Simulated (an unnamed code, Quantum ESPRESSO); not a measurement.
# Ballistic transmission: vacuum gap of 7.0 Å between two Nb(110) faces, part 2 of 4

Aim: the zero-bias transmission with pwcond for this junction: vacuum gap of 7.0 Å between two Nb(110) faces.

Quantum ESPRESSO 7.5; plane-wave DFT, PBEsol, GBRV ultrasoft pseudopotentials; cross-check by the unnamed code with PAW datasets.

So far. Step 2 (Ground state): The run needed 16 iterations to bring the estimated error under 1e-07 Ry; the largest force on any atom, held or free, is 0.74 eV/Å.

### 3. Transmission with pwcond.x

Level of this step: transmission by pwcond, lead and junction from one cell; plane-wave DFT, PBEsol, GBRV ultrasoft pseudopotentials (Quantum ESPRESSO).

prefixt takes both regions from one run: the lead from 0 to bdl, the scattering region from bdl to bds (units of alat). ikind = 1 puts the same lead on both sides. The program's T_tot counts both spins in a run without spin; the tables below give T per spin.

cond.in reads:

```
&inputcond
  outdir = './out'
  prefixt = 'scf'
  tran_file = 'cond.dat'
  bdl = 1.4142135633
  bds = 12.7150354518
  ikind = 1
  ewind = 4.0
  epsproj = 1e-05
  nz1 = 7
  energy0 = 0.4
  denergy = -0.4
/
43
  0.00000000 0.00000000 0.00694444
  0.00000000 0.08333333 0.01388889
  0.00000000 0.16666667 0.01388889
  0.00000000 0.25000000 0.01388889
  0.00000000 0.33333333 0.01388889
  0.00000000 0.41666667 0.01388889
  0.00000000 0.50000000 0.00694444
  0.08333333 0.00000000 0.02777778
  0.08333333 0.16666667 0.02777778
  0.08333333 0.25000000 0.02777778
  0.08333333 0.33333333 0.02777778
  0.08333333 0.41666667 0.02777778
  0.08333333 0.50000000 0.02777778
  0.16666667 0.00000000 0.02777778
  0.16666667 0.08333333 0.01388889
  0.16666667 0.25000000 0.02777778
  0.16666667 0.33333333 0.02777778
  0.16666667 0.41666667 0.02777778
  0.16666667 0.50000000 0.02777778
  0.16666667 0.58333333 0.01388889
  0.25000000 0.00000000 0.02777778
  0.25000000 0.08333333 0.02777778
  0.25000000 0.33333333 0.02777778
  0.25000000 0.41666667 0.02777778
  0.25000000 0.50000000 0.02777778
  0.25000000 0.58333333 0.02777778
  0.33333333 0.00000000 0.02777778
  0.33333333 0.08333333 0.02777778
  0.33333333 0.16666667 0.01388889
  0.33333333 0.41666667 0.02777778
  0.33333333 0.50000000 0.02777778
  0.33333333 0.58333333 0.02777778
  0.33333333 0.66666667 0.01388889
  0.41666667 0.00000000 0.02777778
  0.41666667 0.08333333 0.02777778
  0.41666667 0.16666667 0.02777778
  0.41666667 0.50000000 0.02777778
  0.41666667 0.58333333 0.02777778
  0.41666667 0.66666667 0.02777778
  0.50000000 0.00000000 0.01388889
  0.50000000 0.08333333 0.02777778
  0.50000000 0.16666667 0.02777778
  0.50000000 0.25000000 0.01388889
3
```

Command:

```console
OMP_NUM_THREADS=1 mpirun -n 4 pwcond.x -in cond.in > cond.out
```

The program printed:

```text
[banner, memory and clock lines left out]
Program PWCOND v.7.5 starts

          URL

     ./out/scf.save/

     IMPORTANT: XC functional enforced from input :
     Exchange-correlation= PBESOL
                           (   1   4  10   8   0   0   0)
     Any further DFT definition will be discarded
     Please, verify this is what you really want

     Check: negative core charge=   -0.000002
     Reading collected, re-writing distributed wavefunctions

===== INPUT FILE containing all the regions =====

     GEOMETRY:

     lattice parameter (alat)  =       6.2739  a.u.
     the volume                =    2220.3091 (a.u.)^3
     the cross section         =      27.8329 (a.u.)^2
     l of the unit cell        =      12.7150 (alat)
     number of atoms/cell      =           16
     number of atomic types    =            1

     crystal axes: (cart. coord. in units of alat)
               a(1) = (  1.0000  0.0000  0.0000 )
               a(2) = (  0.5000  0.7071  0.0000 )
               a(3) = (  0.0000  0.0000 12.7150 )

   Cartesian axes

     site n.     atom                  positions (alat units)
          1        Nb     tau(  1)=(  0.0000  0.0000 12.7150  )
          2        Nb     tau(  2)=(  0.5000  0.0000  0.7071  )
          3        Nb     tau(  3)=(  0.0000  0.0000  1.4142  )
          4        Nb     tau(  4)=(  0.5000  0.0000  2.1213  )
          5        Nb     tau(  5)=(  0.0000  0.0000  2.8284  )
          6        Nb     tau(  6)=(  0.5000  0.0000  3.5355  )
          7        Nb     tau(  7)=(  0.0000  0.0000  4.2426  )
          8        Nb     tau(  8)=(  0.5000  0.0000  4.9497  )
          9        Nb     tau(  9)=(  0.0000  0.0000  7.0582  )
         10        Nb     tau( 10)=(  0.5000  0.0000  7.7653  )
         11        Nb     tau( 11)=(  0.0000  0.0000  8.4724  )
         12        Nb     tau( 12)=(  0.5000  0.0000  9.1795  )
         13        Nb     tau( 13)=(  0.0000  0.0000  9.8866  )
         14        Nb     tau( 14)=(  0.5000  0.0000 10.5937  )
         15        Nb     tau( 15)=(  0.0000  0.0000 11.3008  )
         16        Nb     tau( 16)=(  0.5000  0.0000 12.0079  )

     nr1s                      =           25
     nr2s                      =           24
     nr3s                      =          324
     nr1sx                     =           25
     nr2sx                     =           24
     nr3sx                     =          324
     nr1                       =           30
     nr2                       =           25
     nr3                       =          360
     nr1x                      =           30
     nr2x                      =           25
     nr3x                      =          360

 _______________________________
  Radii of nonlocal spheres:

     type       ibeta     ang. mom.          radius (alat units)
       Nb         1         0                    0.3529
       Nb         2         0                    0.3529
       Nb         3         1                    0.3529
       Nb         4         1                    0.3529
       Nb         5         2                    0.3529
       Nb         6         2                    0.3529
----- General information -----

--- T calc. with identical leads (ikind=1) ---

     nrx                       =           25
     nry                       =           24
     nz1                       =            7

     energy0               =         4.0E-01
     denergy               =        -4.0E-01
     nenergy               =          3
     ecut2d                =         4.0E+01
     ewind                 =         4.0E+00
     epsproj               =         1.0E-05

     number of k_|| points=   43
                       cryst. coord.
        k(    1) = (   0.0000000   0.0000000), wk =   0.0069444
        k(    2) = (   0.0000000   0.0833333), wk =   0.0138889
        k(    3) = (   0.0000000   0.1666667), wk =   0.0138889
        k(    4) = (   0.0000000   0.2500000), wk =   0.0138889
        k(    5) = (   0.0000000   0.3333333), wk =   0.0138889
        k(    6) = (   0.0000000   0.4166667), wk =   0.0138889
        k(    7) = (   0.0000000   0.5000000), wk =   0.0069444
        k(    8) = (   0.0833333   0.0000000), wk =   0.0277778
        k(    9) = (   0.0833333   0.1666667), wk =   0.0277778
        k(   10) = (   0.0833333   0.2500000), wk =   0.0277778
        k(   11) = (   0.0833333   0.3333333), wk =   0.0277778
        k(   12) = (   0.0833333   0.4166667), wk =   0.0277778
        k(   13) = (   0.0833333   0.5000000), wk =   0.0277778
        k(   14) = (   0.1666667   0.0000000), wk =   0.0277778
        k(   15) = (   0.1666667   0.0833333), wk =   0.0138889
        k(   16) = (   0.1666667   0.2500000), wk =   0.0277778
        k(   17) = (   0.1666667   0.3333333), wk =   0.0277778
        k(   18) = (   0.1666667   0.4166667), wk =   0.0277778
        k(   19) = (   0.1666667   0.5000000), wk =   0.0277778
        k(   20) = (   0.1666667   0.5833333), wk =   0.0138889
        k(   21) = (   0.2500000   0.0000000), wk =   0.0277778
        k(   22) = (   0.2500000   0.0833333), wk =   0.0277778
        k(   23) = (   0.2500000   0.3333333), wk =   0.0277778
        k(   24) = (   0.2500000   0.4166667), wk =   0.0277778
        k(   25) = (   0.2500000   0.5000000), wk =   0.0277778
        k(   26) = (   0.2500000   0.5833333), wk =   0.0277778
        k(   27) = (   0.3333333   0.0000000), wk =   0.0277778
        k(   28) = (   0.3333333   0.0833333), wk =   0.0277778
        k(   29) = (   0.3333333   0.1666667), wk =   0.0138889
        k(   30) = (   0.3333333   0.4166667), wk =   0.0277778
        k(   31) = (   0.3333333   0.5000000), wk =   0.0277778
        k(   32) = (   0.3333333   0.5833333), wk =   0.0277778
        k(   33) = (   0.3333333   0.6666667), wk =   0.0138889
        k(   34) = (   0.4166667   0.0000000), wk =   0.0277778
        k(   35) = (   0.4166667   0.0833333), wk =   0.0277778
        k(   36) = (   0.4166667   0.1666667), wk =   0.0277778
        k(   37) = (   0.4166667   0.5000000), wk =   0.0277778
        k(   38) = (   0.4166667   0.5833333), wk =   0.0277778
        k(   39) = (   0.4166667   0.6666667), wk =   0.0277778
        k(   40) = (   0.5000000   0.0000000), wk =   0.0138889
        k(   41) = (   0.5000000   0.0833333), wk =   0.0277778
        k(   42) = (   0.5000000   0.1666667), wk =   0.0277778
        k(   43) = (   0.5000000   0.2500000), wk =   0.0138889
----- Information about left/right lead -----

     nocros                   =           18
     noins                    =           18
     norb                     =           54
     norbf                    =          270
     nrz                      =           36

[...]
232        1       6        2        3   taunew( 232)=(  0.0000  0.0000  9.8866)
      233        1       6        2        4   taunew( 233)=(  0.0000  0.0000  9.8866)
      234        1       6        2        5   taunew( 234)=(  0.0000  0.0000  9.8866)
      235        1       1        0        1   taunew( 235)=(  0.5000  0.0000 10.5937)
      236        1       2        0        1   taunew( 236)=(  0.5000  0.0000 10.5937)
      237        1       3        1        1   taunew( 237)=(  0.5000  0.0000 10.5937)
      238        1       3        1        2   taunew( 238)=(  0.5000  0.0000 10.5937)
      239        1       3        1        3   taunew( 239)=(  0.5000  0.0000 10.5937)
      240        1       4        1        1   taunew( 240)=(  0.5000  0.0000 10.5937)
      241        1       4        1        2   taunew( 241)=(  0.5000  0.0000 10.5937)
      242        1       4        1        3   taunew( 242)=(  0.5000  0.0000 10.5937)
      243        1       5        2        1   taunew( 243)=(  0.5000  0.0000 10.5937)
      244        1       5        2        2   taunew( 244)=(  0.5000  0.0000 10.5937)
      245        1       5        2        3   taunew( 245)=(  0.5000  0.0000 10.5937)
      246        1       5        2        4   taunew( 246)=(  0.5000  0.0000 10.5937)
      247        1       5        2        5   taunew( 247)=(  0.5000  0.0000 10.5937)
      248        1       6        2        1   taunew( 248)=(  0.5000  0.0000 10.5937)
      249        1       6        2        2   taunew( 249)=(  0.5000  0.0000 10.5937)
      250        1       6        2        3   taunew( 250)=(  0.5000  0.0000 10.5937)
      251        1       6        2        4   taunew( 251)=(  0.5000  0.0000 10.5937)
      252        1       6        2        5   taunew( 252)=(  0.5000  0.0000 10.5937)
      253        1       1        0        1   taunew( 253)=(  0.0000  0.0000 11.3008)
      254        1       2        0        1   taunew( 254)=(  0.0000  0.0000 11.3008)
      255        1       3        1        1   taunew( 255)=(  0.0000  0.0000 11.3008)
      256        1       3        1        2   taunew( 256)=(  0.0000  0.0000 11.3008)
      257        1       3        1        3   taunew( 257)=(  0.0000  0.0000 11.3008)
      258        1       4        1        1   taunew( 258)=(  0.0000  0.0000 11.3008)
      259        1       4        1        2   taunew( 259)=(  0.0000  0.0000 11.3008)
      260        1       4        1        3   taunew( 260)=(  0.0000  0.0000 11.3008)
      261        1       5        2        1   taunew( 261)=(  0.0000  0.0000 11.3008)
      262        1       5        2        2   taunew( 262)=(  0.0000  0.0000 11.3008)
      263        1       5        2        3   taunew( 263)=(  0.0000  0.0000 11.3008)
      264        1       5        2        4   taunew( 264)=(  0.0000  0.0000 11.3008)
      265        1       5        2        5   taunew( 265)=(  0.0000  0.0000 11.3008)
      266        1       6        2        1   taunew( 266)=(  0.0000  0.0000 11.3008)
      267        1       6        2        2   taunew( 267)=(  0.0000  0.0000 11.3008)
      268        1       6        2        3   taunew( 268)=(  0.0000  0.0000 11.3008)
      269        1       6        2        4   taunew( 269)=(  0.0000  0.0000 11.3008)
      270        1       6        2        5   taunew( 270)=(  0.0000  0.0000 11.3008)
 ngper, shell number =           91          23
 ngper, n2d =           91          77
---  E-Ef =    0.4000000  k =    0.0000000   0.0000000
---  ie =          1  ik =          1
 Nchannels of the left tip =            2
 Right moving states:
   k1(2pi/a)   k2(2pi/a)   E-Ef (eV)
   0.0485009   0.0000061   0.4000000
  -0.3308656   0.0000158   0.4000000
 Left moving states:
   k1(2pi/a)   k2(2pi/a)   E-Ef (eV)
  -0.0485009   0.0000061   0.4000000
   0.3308657   0.0000158   0.4000000

 to transmit
 Band j to band i transmissions and reflections:
    j         i     |T_ij|^2    |R_ij|^2

    1 -->     1     0.00000     1.00000
    1 -->     2     0.00000     0.00000
   Total T_j, R_j =    0.00000  1.00000

    2 -->     1     0.00000     0.00000
    2 -->     2     0.13041     0.86959
   Total T_j, R_j =    0.13041  0.86959

E-Ef(ev), T(x2 spins) =    0.4000000   0.2608117
---  E-Ef =    0.0000000  k =    0.0000000   0.0000000
---  ie =          2  ik =          1
 Nchannels of the left tip =            3
 Right moving states:
   k1(2pi/a)   k2(2pi/a)   E-Ef (eV)
  -0.2544451  -0.0000004   0.0000000
  -0.3994405  -0.0000222   0.0000000
  -0.4262329   0.0000292   0.0000000
 Left moving states:
   k1(2pi/a)   k2(2pi/a)   E-Ef (eV)
   0.2544451  -0.0000004   0.0000000
   0.3994403  -0.0000222   0.0000000
   0.4262330   0.0000292   0.0000000

 to transmit
 Band j to band i transmissions and reflections:
    j         i     |T_ij|^2    |R_ij|^2

    1 -->     1     0.00000     1.00000
    1 -->     2     0.00000     0.00000
    1 -->     3     0.00000     0.00000
   Total T_j, R_j =    0.00000  1.00000

    2 -->     1     0.00000     0.00000
    2 -->     2     0.00447     0.36258
    2 -->     3     0.01060     0.62234
   Total T_j, R_j =    0.01508  0.98492

    3 -->     1     0.00000     0.00000
    3 -->     2     0.01018     0.62233
    3 -->     3     0.02414     0.34335
   Total T_j, R_j =    0.03433  0.96567

E-Ef(ev), T(x2 spins) =    0.0000000   0.0988093
---  E-Ef =   -0.4000000  k =    0.0000000   0.0000000
---  ie =          3  ik =          1
 Nchannels of the left tip =            1
 Right moving states:
   k1(2pi/a)   k2(2pi/a)   E-Ef (eV)
  -0.3903129  -0.0000004  -0.4000000
 Left moving states:
   k1(2pi/a)   k2(2pi/a)   E-Ef (eV)
   0.3903129  -0.0000004  -0.4000000

 to transmit
 Band j to band i transmissions and reflections:
    j         i     |T_ij|^2    |R_ij|^2

    1 -->     1     0.00000     1.00000
   Total T_j, R_j =    0.00000  1.00000

E-Ef(ev), T(x2 spins) =   -0.4000000   0.0000000
 ngper, shell number =           91          50
 ngper, n2d =           91          77
[... further energies and points left out ...]
---  E-Ef =    0.4000000  k =    0.5000000   0.2500000
---  ie =          1  ik =         43
 Nchannels of the left tip =            1
 Right moving states:
   k1(2pi/a)   k2(2pi/a)   E-Ef (eV)
  -0.1653372  -0.0000072   0.4000000
 Left moving states:
   k1(2pi/a)   k2(2pi/a)   E-Ef (eV)
   0.1653373  -0.0000072   0.4000000

 to transmit
 Band j to band i transmissions and reflections:
    j         i     |T_ij|^2    |R_ij|^2

    1 -->     1     0.00035     0.99965
   Total T_j, R_j =    0.00035  0.99965

E-Ef(ev), T(x2 spins) =    0.4000000   0.0006926
---  E-Ef =    0.0000000  k =    0.5000000   0.2500000
---  ie =          2  ik =         43
 Nchannels of the left tip =            1
 Right moving states:
   k1(2pi/a)   k2(2pi/a)   E-Ef (eV)
  -0.2719106  -0.0000145   0.0000000
 Left moving states:
   k1(2pi/a)   k2(2pi/a)   E-Ef (eV)
   0.2719107  -0.0000145   0.0000000

 to transmit
 Band j to band i transmissions and reflections:
    j         i     |T_ij|^2    |R_ij|^2

    1 -->     1     0.00056     0.99944
   Total T_j, R_j =    0.00056  0.99944

E-Ef(ev), T(x2 spins) =    0.0000000   0.0011254
---  E-Ef =   -0.4000000  k =    0.5000000   0.2500000
---  ie =          3  ik =         43
 Nchannels of the left tip =            1
 Right moving states:
   k1(2pi/a)   k2(2pi/a)   E-Ef (eV)
   0.3741859   0.0000143  -0.4000000
 Left moving states:
   k1(2pi/a)   k2(2pi/a)   E-Ef (eV)
  -0.3741854   0.0000143  -0.4000000

 to transmit
 Band j to band i transmissions and reflections:
    j         i     |T_ij|^2    |R_ij|^2

    1 -->     1     0.00012     0.99988
   Total T_j, R_j =    0.00012  0.99988

E-Ef(ev), T(x2 spins) =   -0.4000000   0.0002350
   T_tot     0.40000      0.20904E-01
   T_tot     0.00000      0.39761E-01
   T_tot    -0.40000      0.12158E+00

Note: The following floating-point exceptions are signalling: IEEE_UNDERFLOW_FLAG
Note: The following floating-point exceptions are signalling: IEEE_UNDERFLOW_FLAG
Note: The following floating-point exceptions are signalling: IEEE_UNDERFLOW_FLAG
Note: The following floating-point exceptions are signalling: IEEE_UNDERFLOW_FLAG
```

This step gave:

```
lead channels at the Fermi level, one spin : 1.729
transmission at the Fermi level, one spin  : 0.01988
conductance                                : 0.01988 G₀
```

Per spin; mean over the k mesh across the current. The open channels, zone mean by energy, zero at the Fermi level:

| energy (eV) | open channels, zone mean |
| --- | --- |
| -0.400 | 1.83 |
| 0.000 | 1.73 |
| 0.400 | 1.14 |

Per spin; mean over the k mesh across the current. Transmission, zone mean against energy, zero at the Fermi level:

| energy (eV) | transmission, zone mean |
| --- | --- |
| -0.400 | 0.0608 |
| 0.000 | 0.0199 |
| 0.400 | 0.0105 |

At 0.000 eV; k in fractions of b1, b2. Transmission by k point, the first 40 of 43 rows:

| k1 | k2 | weight | t | channels |
| --- | --- | --- | --- | --- |
| 0 | 0 | 0.006944 | 0.0494 | 3 |
| 0 | 0.08333 | 0.01389 | 0.1462 | 3 |
| 0 | 0.1667 | 0.01389 | 0.05524 | 3 |
| 0 | 0.25 | 0.01389 | 0 | 1 |
| 0 | 0.3333 | 0.01389 | 0.00104 | 2 |
| 0 | 0.4167 | 0.01389 | 9.83e-5 | 2 |
| 0 | 0.5 | 0.006944 | 1.68e-5 | 2 |
| 0.08333 | 0 | 0.02778 | 0.1305 | 3 |
| 0.08333 | 0.1667 | 0.02778 | 0.1451 | 4 |
| 0.08333 | 0.25 | 0.02778 | 0.02667 | 2 |
| 0.08333 | 0.3333 | 0.02778 | 0.01705 | 1 |
| 0.08333 | 0.4167 | 0.02778 | 1.91e-4 | 2 |
| 0.08333 | 0.5 | 0.02778 | 2.32e-5 | 2 |
| 0.1667 | 0 | 0.02778 | 0.1083 | 2 |
| 0.1667 | 0.08333 | 0.01389 | 0.1262 | 3 |
| 0.1667 | 0.25 | 0.02778 | 0 | 0 |
| 0.1667 | 0.3333 | 0.02778 | 0.008652 | 2 |
| 0.1667 | 0.4167 | 0.02778 | 0.00375 | 1 |
| 0.1667 | 0.5 | 0.02778 | 1.57e-5 | 2 |
| 0.1667 | 0.5833 | 0.01389 | 1.29e-5 | 2 |
| 0.25 | 0 | 0.02778 | 0 | 0 |
| 0.25 | 0.08333 | 0.02778 | 0.0679 | 3 |
| 0.25 | 0.3333 | 0.02778 | 0 | 0 |
| 0.25 | 0.4167 | 0.02778 | 0 | 0 |
| 0.25 | 0.5 | 0.02778 | 5.48e-5 | 1 |
| 0.25 | 0.5833 | 0.02778 | 2.60e-5 | 2 |
| 0.3333 | 0 | 0.02778 | 0.01126 | 2 |
| 0.3333 | 0.08333 | 0.02778 | 0 | 0 |
| 0.3333 | 0.1667 | 0.01389 | 0.01394 | 2 |
| 0.3333 | 0.4167 | 0.02778 | 0.002094 | 2 |
| 0.3333 | 0.5 | 0.02778 | 5.93e-4 | 2 |
| 0.3333 | 0.5833 | 0.02778 | 1.02e-4 | 1 |
| 0.3333 | 0.6667 | 0.01389 | 1.42e-4 | 1 |
| 0.4167 | 0 | 0.02778 | 8.76e-4 | 2 |
| 0.4167 | 0.08333 | 0.02778 | 0.004709 | 2 |
| 0.4167 | 0.1667 | 0.02778 | 8.10e-4 | 1 |
| 0.4167 | 0.5 | 0.02778 | 2.50e-4 | 2 |
| 0.4167 | 0.5833 | 0.02778 | 1.20e-4 | 3 |
| 0.4167 | 0.6667 | 0.02778 | 8.78e-4 | 1 |
| 0.5 | 0 | 0.01389 | 2.33e-4 | 2 |

The run is unpolarised; a magnetic state was not tried, may lie lower and would change T.

At no point does T exceed the number of channels.

[end of part 2 of 4]

[Logs are printed without paths, hosts, clocks, repeated set-up lines and the standing remarks that a program may print on its own settings, such as how far it seeks lower states.]

[Hosts, paths, dates, database ids (printed as entryN), source tags and the programs' standing remarks are cut or masked in the printed files.]

[Maps of the electrostatic potential energy from the unnamed code leave out the sawtooth potential of an applied field or a dipole correction, so their vacuum need not be flat; planar profiles and work functions include it.]
